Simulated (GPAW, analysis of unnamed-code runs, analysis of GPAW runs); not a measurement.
# As-vacancy pair (E centre) in Si: charge-transition level against experiment (GPAW), part 3 of 4

Subject: As-vacancy pair (E centre) in Si. Wanted: its charge-transition level, in one set-up (LDA, plane waves 500 eV, 64-site cell, LDA lattice, k: the zone centre alone then 2x2x2 shifted, dielectric constants 11.7 and 11.7 (handbook)). The model is a cell of 64 host atoms with 1 site emptied and As put on another atom's site. The level is the Fermi energy at which two charge states have equal formation energy, after a correction for the images of the charge. A local or semilocal functional is the cheapest first rung.

GPAW 26.7.0; LDA, plane waves 500 eV, 64-site cell, LDA lattice, k: the zone centre alone then 2x2x2 shifted, dielectric constants 11.7 and 11.7 (handbook).

So far: The starting structure; Relaxation, charge 0; Single point, charge 0.

## Step 4: Relaxation, charge −1

Level of this step: GPAW plane-wave PAW DFT, LDA; relaxation of all atoms of a defect supercell (GPAW).

run.py

```python
import numpy as np
from ase.io import read, write
from ase.parallel import parprint, world
from gpaw import GPAW, PW
from ase.optimize import BFGS

atoms = read('POSCAR')
calc = GPAW(mode=PW(500),
            xc='LDA',
            kpts={'size': (1, 1, 1), 'gamma': True},
            charge=-1,
            occupations={'name': 'fermi-dirac', 'width': 0.01},
            nbands=135,
            convergence={'density': 1e-05, 'forces': 0.001},
            maxiter=150,
            symmetry='off',
            txt='gpaw.txt')
atoms.calc = calc
opt = BFGS(atoms, trajectory='relax.traj', logfile='-')
done = opt.run(fmax=0.02, steps=80)
parprint('Converged:', done)
energy = atoms.get_potential_energy()
forces = atoms.get_forces()
parprint(f'Energy: {energy:.6f} eV, largest force {np.linalg.norm(forces, axis=1).max():.4f} eV/A')
calc.write('gs.gpw')
write('final.xyz', atoms)
for s in range(calc.get_number_of_spins()):
    parprint('Levels (eV), spin', s, calc.get_eigenvalues(kpt=0, spin=s)[-16:].round(3))
```

POSCAR

```
Si As Si
 1.0000000000000000
    10.8131285943124986    0.0000000000000000    0.0000000000000000
     0.0000000000000000   10.8131285943124986    0.0000000000000000
     0.0000000000000000    0.0000000000000000   10.8131285943124933
 Si  As  Si 
   3   1  59
Direct
 -0.0042489917299703 -0.0066355535440590  0.2578149013692483
 -0.0107542494856616  0.2524787053934807  0.0011658994289819
[... 1 atom line left out ...]
  0.2601131746876414  0.2480027462041255  0.2458900289731637
[... 1 atom line left out ...]
  0.1165001411720768  0.3727241044336634  0.1317623876834041
  0.3762384677417409  0.1195051304542172  0.1345618925579463
[... 5 atom lines left out ...]
  0.1247451621578563  0.3807027672751707  0.6154831364928846
  0.3719630200166149  0.1283330578903281  0.6148597500683392
[... 5 atom lines left out ...]
  0.1250609648518319  0.6183840077536075  0.3839096641019520
[... 5 atom lines left out ...]
  0.2442867713979112  0.4950448703162525  0.5081217543587320
[... 9 atom lines left out ...]
  0.6283168242577394  0.1343272386687850  0.3800158221728120
[... 4 atom lines left out ...]
  0.4961896422224024  0.2560818569855648  0.4915354047136970
[... 3 atom lines left out ...]
  0.6198516684249690  0.3844135165012426  0.6278350610372252
[... 2 atom lines left out ...]
  0.5083229442802158  0.5030265134140727  0.2566877504126777
[... 3 atom lines left out ...]
  0.6273749000470165  0.6216784519216343  0.3646808740738379
[... 10 atom lines left out ...]
  0.8828212544695662  0.8804405591129891  0.8806908233837709
```

Run with:

```bash
OMP_NUM_THREADS=1 mpirun -n 4 gpaw python run.py > stdout
```

The log of the run:

```text
__  _  _
 | _ |_)|_||  |
 |__||  | ||/\| - 26.7.0

Input parameters:
  mode=PW(ecut=500.0),
  charge=-1,
  convergence={'density': 1e-05, 'forces': 0.001},
  kpts=MonkhorstPack(size=(1, 1, 1), gamma=True),
  maxiter=150,
  nbands=135,
  occupations=Occupations(name='fermi-dirac', width=0.01),
  symmetry=Symmetry(point_group=False, time_reversal=False),
  xc=XC(name='LDA')

Diagonalizing LCAO Hamiltonian
Converting LCAO to pw mode
        .------Si-----------Si-----.
       /|                          |
      / |                      Si  |
     /  |        Si  Si            |
    /   |SiSi          Si          |
   /    |    Si Si         Si      |
  /     | Si  Sii       Si Si      |
 *      |      Si Si         SiSi  |
 |    Si|          Sii Si        Si|
 |     Si Si     Si Si         Si  |
 |      |  Si            Si Si     Si
 |      |Si Sii       Si Si        |
 | Si   |  Si   Si      SiSi       |
 |      .---------Si--------Si-Si--.
 |   Si/       Si  SiSi      Si   /
 |    /i  As        Si Si        /
 |   / Si            Si  Si     /
 |  /       Si Si         Si   /
 | /                         Si
 |/                          /
 *--------------------------*

Atoms  # Å, Bohr magnetons
|    | symbol |         x |         y |         z |    initial magnetic moments |
|----|--------|-----------|-----------|-----------|-----------------------------|
|  0 |     Si | -0.045945 | -0.071751 |  2.787786 | ( 0.0000,  0.0000,  0.0000) |
|  1 |     Si | -0.116287 |  2.730085 |  0.012607 | ( 0.0000,  0.0000,  0.0000) |
|  2 |     Si |  2.761456 | -0.103480 | -0.017540 | ( 0.0000,  0.0000,  0.0000) |
|  3 |     As |  2.812637 |  2.681686 |  2.658841 | ( 0.0000,  0.0000,  0.0000) |
|  4 |     Si |  1.298566 |  1.349063 |  4.162517 | ( 0.0000,  0.0000,  0.0000) |
|  5 |     Si |  1.259731 |  4.030314 |  1.424764 | ( 0.0000,  0.0000,  0.0000) |
|  6 |     Si |  4.068315 |  1.292224 |  1.455035 | ( 0.0000,  0.0000,  0.0000) |
|  7 |     Si | -0.007534 |  0.113379 |  8.148427 | ( 0.0000,  0.0000,  0.0000) |
|  8 |     Si |  0.018034 |  2.803214 |  5.342623 | ( 0.0000,  0.0000,  0.0000) |
|  9 |     Si |  2.657723 | -0.067600 |  5.494625 | ( 0.0000,  0.0000,  0.0000) |
| 10 |     Si |  2.709478 |  2.681071 |  7.992083 | ( 0.0000,  0.0000,  0.0000) |
| 11 |     Si |  1.455967 |  1.368560 |  9.518320 | ( 0.0000,  0.0000,  0.0000) |
| 12 |     Si |  1.348885 |  4.116588 |  6.655298 | ( 0.0000,  0.0000,  0.0000) |
| 13 |     Si |  4.022084 |  1.387682 |  6.648558 | ( 0.0000,  0.0000,  0.0000) |
| 14 |     Si |  4.067766 |  3.965659 |  9.382324 | ( 0.0000,  0.0000,  0.0000) |
| 15 |     Si | -0.083798 |  5.323737 |  2.680532 | ( 0.0000,  0.0000,  0.0000) |
| 16 |     Si |  0.036866 |  8.202027 |  0.067406 | ( 0.0000,  0.0000,  0.0000) |
[...]
Unit cell  # Å
| periodic |         x |         y |         z |   lengths |    angles |
|----------|-----------|-----------|-----------|-----------|-----------|
|      yes | 10.813129 |  0.000000 |  0.000000 | 10.813129 | 90.000000 |
|      yes |  0.000000 | 10.813129 |  0.000000 | 10.813129 | 90.000000 |
|      yes |  0.000000 |  0.000000 | 10.813129 | 10.813129 | 90.000000 |

Number of symmetries: 1
Symmetry operations  # r_c * U_cc + t_c -> r_c
|   | kind |            matrix            |
|---|------|------------------------------|
| 0 |  E   |  1, 0, 0,  0, 1, 0,  0, 0, 1 |

BZ-sampling:
  Number of BZ points: 1
  Number of IBZ points: 1

  Monkhorst-Pack size: [1, 1, 1]
  Monkhorst-Pack shift: [0, 0, 0]

K-points  # in reciprocal-cell coordinates
|   |                                coordinates |     weight |
|---|--------------------------------------------|------------|
| 0 | (  0.00000000,   0.00000000,   0.00000000) | 1.00000000 |

Plane wave coefficients: 15984
Cutoff: 500.0 eV

Spin-components: 1 (collinear spins)
Bands:           135
Projectors:      315
Spin-degeneracy: 2
Datatype:        float64

Density:
  Valence electrons: 253.0
  Components: 1
  Grid points: [56 56 56]
  Charge: -1.0  # |e|

Potential:
  Grid points: [56 56 56]

species:
  Si:
    name:    Silicon
    Z:       14.0
    valence: 4
    core:    10
    charge:  0.0  # [|e|]
    compensation charges:
      type: gauss
      rc: 0.33  # [Å]
      lmax: 2
    cutoffs:
      filter: 1.86  # [Å]
      core: 2.06  # [Å]
    projectors
    | kind |    occ | energy [eV] | rcut [Å] |
    |------|--------|-------------|----------|
    |   3s |  2.000 |     -10.878 |    1.058 |
    |   3p |  2.000 |      -4.162 |    1.058 |
    |    s |        |      16.334 |    1.058 |
    |    p |        |      23.049 |    1.058 |
    |    d |        |       0.000 |    1.058 |

    Using partial waves for Si as LCAO basis

  As:
    name:    Arsenic
    Z:       33.0
    valence: 5
    core:    28
    charge:  0.0  # [|e|]
    compensation charges:
      type: gauss
      rc: 0.33  # [Å]
      lmax: 2
    cutoffs:
      filter: 1.87  # [Å]
      core: 2.96  # [Å]
    projectors
    | kind |    occ | energy [eV] | rcut [Å] |
    |------|--------|-------------|----------|
    |   4s |  2.000 |     -14.691 |    1.058 |
    |   4p |  3.000 |      -5.342 |    1.058 |
    |    s |        |      12.520 |    1.058 |
    |    p |        |      21.869 |    1.058 |
    |    d |        |       0.000 |    1.058 |

    Using partial waves for As as LCAO basis

Reference energy: -548660.125169  # eV

eigensolver:
  PPCG
  Converge bands: occupied
  niter=2

density mixing:
  MSR1-Mixer
  Pratt-step length: 0.05
  Maximum mixing coefficient: 0.75
  Old densities: 10
  SVD Regularization: 0.005
  Good broyden scale: 1.0
  Trust region scale: 1.0
  Backstep threshold: 4.0
  History deletion threshold: 6.0
  Fourier metric: weight=20.0, sigma=0.015

occupation numbers:
  Fermi-Dirac:
    width: 0.0100  # eV

poisson solver:
  ecut: 4000.0  # eV
  uniform background charge: -1.0  # electrons

xc functional:
  name: None

convergence criteria:
- Maximum integral of absolute [dens]ity change: 1e-05 electrons / valence electron
- Maximum change in the atomic [forces] across last 2 cycles: 0.001 eV/Ang OR
Maximum error relative to the maximum force is below inf
- Maximum [total energy] change in last 3 cyles: 0.0005 eV / valence electron
- Maximum integral of absolute [eigenst]ate change: 4e-08 eV^2 / valence electron
maximum number of iterations: 150

SCF iterations
|iter     | |      energy | eigst |  dens |force |
|---------|-|-------------|-------|-------|------|
|iter:   1| | -359.645071 | -0.00 |       |      |
[...]
|   / Si  Si       Si   Si     /
 |  /         Si               /
 | /        Si  Si        Si  /
 |/                          /
 *--------------------------*

Atoms  # Å, Bohr magnetons
|    | symbol |         x |         y |         z |    initial magnetic moments |
|----|--------|-----------|-----------|-----------|-----------------------------|
[...]
|  3 |     As |  2.734738 |  2.783913 |  2.786062 | ( 0.0000,  0.0000,  0.0000) |
[...]
Unit cell  # Å
| periodic |         x |         y |         z |   lengths |    angles |
|----------|-----------|-----------|-----------|-----------|-----------|
|      yes | 10.813129 |  0.000000 |  0.000000 | 10.813129 | 90.000000 |
|      yes |  0.000000 | 10.813129 |  0.000000 | 10.813129 | 90.000000 |
|      yes |  0.000000 |  0.000000 | 10.813129 | 10.813129 | 90.000000 |

convergence criteria:
- Maximum integral of absolute [dens]ity change: 1e-05 electrons / valence electron
- Maximum change in the atomic [forces] across last 2 cycles: 0.001 eV/Ang OR
Maximum error relative to the maximum force is below inf
- Maximum [total energy] change in last 3 cyles: 0.0005 eV / valence electron
- Maximum integral of absolute [eigenst]ate change: 4e-08 eV^2 / valence electron
maximum number of iterations: 150

SCF iterations
|iter     | |      energy | eigst |  dens |force |
|---------|-|-------------|-------|-------|------|
|iter:   1| | -358.985009c| -5.29 |       |      |
|iter:   2| | -358.984981c| -6.87 | -3.60 |      |
|iter:   3| | -358.984927c| -6.26 | -3.66 |      |
|iter:   4| | -358.984924c| -6.82 | -3.97 |      |
|iter:   5| | -358.984921c| -7.14 | -4.17 |      |
|iter:   6| | -358.984921c| -7.46c| -4.40 |      |
|iter:   7| | -358.984921c| -7.67c| -4.74 |      |
|iter:   8| | -358.984921c| -8.05c| -4.87 |      |
|iter:   9| | -358.984921c| -8.66c| -5.33c|-1.88 |
|iter:  10| | -358.984921c| -8.94c| -5.59c|-3.86c|

Converged in 10 steps
Energy contributions relative to reference atoms: (reference = -548660.125169)

Energy contributions:
  Kinetic:         529.826603
  Coulomb:        -445.127051
  Zero:             -0.655900
  External:          0.000000
  Xc:             -443.028513
  Entropy:          -0.000120
  Spinorbit:         0.000000
  ----------------------------
  Free energy:    -358.984981
  Extrapolated:   -358.984921

dipole moment: (41.643469, -93.248906, -0.883715)  # |e|*Ang

Fermi level: 5.595
Eigenvalues  # (at kpt = [0.000, 0.000, 0.000])
| band index |      eig [eV] | occ [0-2] |
|------------|---------------|-----------|
[...]
|        ... |               |           |
[...]
Gap: 0.160 eV
Transition (v -> c):
  (s=0, k=0, n=126, [0.00, 0.00, 0.00]) -> (s=0, k=0, n=127, [0.00, 0.00, 0.00])
No difference between direct/indirect transitions

Forces  # eV/Ang
|        x |        y |        z |
|----------|----------|----------|
[...]
.-------------------Si-----.
       /|                          |
      / |        Si            SiSi|
     /  |                          |
    /   |Si           Si           |
   /    |    Si           Si  Si   |
  /     |  Si Si        Si Si      |
 *   Si Si      SiSi         Si    |
 |   Sii|          Sii             |
 |     Si Si     Si  SiSi      Si  |
 Si     |  Si Si         Si        Si
 |      |Si Si        Si  Si       |
 |      |  SiSi  Si     SiSSi Si   |
 |      Si--------Si-Si--------Si--.
 |   Si/        Si Si        Si   /
 |    /   As        Si Si        /
 |   / Si  Si       Si   Si     /
 |  /         Si               /
 | /        Si  Si        Si  /
 |/                          /
 *--------------------------*

Atoms  # Å, Bohr magnetons
|    | symbol |         x |         y |         z |    initial magnetic moments |
|----|--------|-----------|-----------|-----------|-----------------------------|
[...]
|  3 |     As |  2.734722 |  2.785251 |  2.785076 | ( 0.0000,  0.0000,  0.0000) |
[...]
| 55 |     Si |  5.414175 |  5.414723 |  8.115575 | ( 0.0000,  0.0000,  0.0000) |
| 56 |     Si |  5.413152 |  8.121355 |  5.409326 | ( 0.0000,  0.0000,  0.0000) |
| 57 |     Si |  8.199439 |  5.477087 |  5.471849 | ( 0.0000,  0.0000,  0.0000) |
| 58 |     Si |  8.100587 |  8.128406 |  8.117777 | ( 0.0000,  0.0000,  0.0000) |
| 59 |     Si |  6.729656 |  6.776739 |  9.487883 | ( 0.0000,  0.0000,  0.0000) |
| 60 |     Si |  6.728695 |  9.498909 |  6.767245 | ( 0.0000,  0.0000,  0.0000) |
| 61 |     Si |  9.559785 |  6.819162 |  6.808951 | ( 0.0000,  0.0000,  0.0000) |
| 62 |     Si |  9.451330 |  9.472803 |  9.464895 | ( 0.0000,  0.0000,  0.0000) |

Unit cell  # Å
| periodic |         x |         y |         z |   lengths |    angles |
|----------|-----------|-----------|-----------|-----------|-----------|
|      yes | 10.813129 |  0.000000 |  0.000000 | 10.813129 | 90.000000 |
|      yes |  0.000000 | 10.813129 |  0.000000 | 10.813129 | 90.000000 |
|      yes |  0.000000 |  0.000000 | 10.813129 | 10.813129 | 90.000000 |

convergence criteria:
- Maximum integral of absolute [dens]ity change: 1e-05 electrons / valence electron
- Maximum change in the atomic [forces] across last 2 cycles: 0.001 eV/Ang OR
Maximum error relative to the maximum force is below inf
- Maximum [total energy] change in last 3 cyles: 0.0005 eV / valence electron
- Maximum integral of absolute [eigenst]ate change: 4e-08 eV^2 / valence electron
maximum number of iterations: 150

SCF iterations
|iter     | |      energy | eigst |  dens |force |
|---------|-|-------------|-------|-------|------|
|iter:   1| | -358.985273c| -5.38 |       |      |
|iter:   2| | -358.985245c| -6.94 | -3.61 |      |
|iter:   3| | -358.985195c| -6.23 | -3.68 |      |
|iter:   4| | -358.985192c| -6.87 | -4.01 |      |
|iter:   5| | -358.985190c| -7.26 | -4.20 |      |
|iter:   6| | -358.985190c| -7.41c| -4.39 |      |
|iter:   7| | -358.985190c| -7.54c| -4.61 |      |
|iter:   8| | -358.985190c| -8.10c| -4.92 |      |
|iter:   9| | -358.985190c| -8.80c| -5.43c|-1.87 |
|iter:  10| | -358.985190c| -9.17c| -5.69c|-3.68c|

Converged in 10 steps
Energy contributions relative to reference atoms: (reference = -548660.125169)

Energy contributions:
  Kinetic:         529.836330
  Coulomb:        -445.134284
  Zero:             -0.655932
  External:          0.000000
  Xc:             -443.031244
  Entropy:          -0.000118
  Spinorbit:         0.000000
  ----------------------------
  Free energy:    -358.985249
  Extrapolated:   -358.985190

dipole moment: (41.632014, -93.235631, -0.885213)  # |e|*Ang

Fermi level: 5.594
Eigenvalues  # (at kpt = [0.000, 0.000, 0.000])
| band index |      eig [eV] | occ [0-2] |
|------------|---------------|-----------|
[...]
|        ... |               |           |
[...]
|        127 |         5.674 |     0.001 |
|        128 |         5.749 |     0.000 |
|        129 |         5.782 |     0.000 |
|        130 |         5.823 |     0.000 |
|        131 |         5.827 |     0.000 |
|        132 |         5.939 |     0.000 |
|        133 |         6.095 |     0.000 |
|        134 |         6.152 |     0.000 |

Gap: 0.160 eV
Transition (v -> c):
  (s=0, k=0, n=126, [0.00, 0.00, 0.00]) -> (s=0, k=0, n=127, [0.00, 0.00, 0.00])
No difference between direct/indirect transitions

Forces  # eV/Ang
|        x |        y |        z |
|----------|----------|----------|
[...]
| -0.00271 | -0.00349 | -0.00543 |  # Si  55
|  0.00501 |  0.00374 | -0.00477 |  # Si  56
| -0.00442 | -0.00552 | -0.00306 |  # Si  57
| -0.01086 |  0.00111 | -0.00184 |  # Si  58
|  0.00676 | -0.00170 |  0.00695 |  # Si  59
|  0.00181 | -0.00355 |  0.00139 |  # Si  60
|  0.00568 | -0.01582 |  0.00617 |  # Si  61
| -0.00002 | -0.00344 |  0.00270 |  # Si  62

# Writing to gs.gpw (mode='')
```

Step by step (22 of 74):

```csv
step,energy less that of the first step (eV)
0,0.0000
3,-5.0169
7,-5.3789
10,-5.4620
14,-5.5058
17,-5.5179
21,-5.5240
24,-5.5262
28,-5.5291
31,-5.5311
35,-5.5350
38,-5.5388
42,-5.5439
45,-5.5485
49,-5.5583
52,-5.5841
56,-5.6275
59,-5.6571
63,-5.6722
66,-5.6764
70,-5.6790
73,-5.6800
```

The atoms that moved most (Å):

```csv
atom,dx,dy,dz,length
Si48,-0.092,-0.384,0.370,0.541
Si41,0.043,0.381,-0.265,0.466
Si22,0.100,-0.157,0.310,0.362
Si14,0.116,0.176,-0.109,0.237
Si37,-0.131,-0.096,0.134,0.211
Si10,0.075,0.146,-0.126,0.206
Si18,0.136,-0.007,0.124,0.184
Si19,0.124,-0.125,-0.050,0.183
```

The atoms nearest to the centre after the run:

```
atom  distance (Å)
Si41         1.908
Si48         1.910
 As4         2.229
Si26         2.408
Si14         3.519
Si22         3.530
Si36         3.726
Si37         3.728
```

From the first step to the last the energy fell by 5.680 eV, and the largest move was 0.54 Å (Si48). Judged within 0.08 Å, the space group went from P1 to Cm.

(Part 3 of 4 ends here.)

[Logs are printed without paths, hosts, clocks, repeated set-up lines and the standing remarks that a program may print on its own settings, such as how far it seeks lower states.]

[Hosts, paths, dates, database ids (printed as entryN), source tags and the programs' standing remarks are cut or masked in the printed files.]

[For some hosts the program warned that the k-mesh of the response run may be too coarse for force constants and the static dielectric constant; such warnings are not shown here.]
